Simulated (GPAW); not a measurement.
Records of electronic-structure calculations.

```cif
data_vse2
_symmetry_space_group_name_H-M 'P 1'
_symmetry_Int_Tables_number 1
_cell_length_a 3.3436
_cell_length_b 3.3436
_cell_length_c 19.2029
_cell_angle_alpha 90.000
_cell_angle_beta 90.000
_cell_angle_gamma 120.000
_cell_volume 185.92
loop_
_atom_site_label
_atom_site_type_symbol
_atom_site_fract_x
_atom_site_fract_y
_atom_site_fract_z
_atom_site_occupancy
Se1 Se 0.33333 0.66667 0.41660 1
V2 V 0.00000 0.00000 0.50000 1
Se3 Se 0.33333 0.66667 0.58340 1
_calc_subject 'Work function of 2H-VSe2 monolayer at several levels'
_calc_method 'GPAW, PAW setups; slab in vacuum (and 2 further levels or steps)'
_calc_program 'GPAW 26.7.0'
_calc_settings_of_one_run 'mode pw, cutoff 400 eV, PBE, k mesh (12, 12), fermi-dirac smearing, smearing width 0.05 eV, nbands 160, dipole on, probe 5.8 Å, vac 8 Å, collinear spin, starting moments 0 1 0 μB'
_calc_cost '9 runs, 19 min in all on 1 thread of Arm Neoverse V2, shared host (the runs of this entry)'
_calc_notes 'One magnetic start was tried; another order may lie lower. The layer’s cell and atoms come from the relaxation; spin-orbit coupling and temperature are left out.'
_calc_work_function_both_faces '5.45 eV'
_calc_dipole_along_the_normal '1.5e-4 e Å, near the numerical noise'
```

[Logs are printed without paths, hosts, clocks, repeated set-up lines and the standing remarks that a program may print on its own settings, such as how far it seeks lower states.]

[Hosts, paths, dates, database ids (printed as entryN), source tags and the programs' standing remarks are cut or masked in the printed files.]
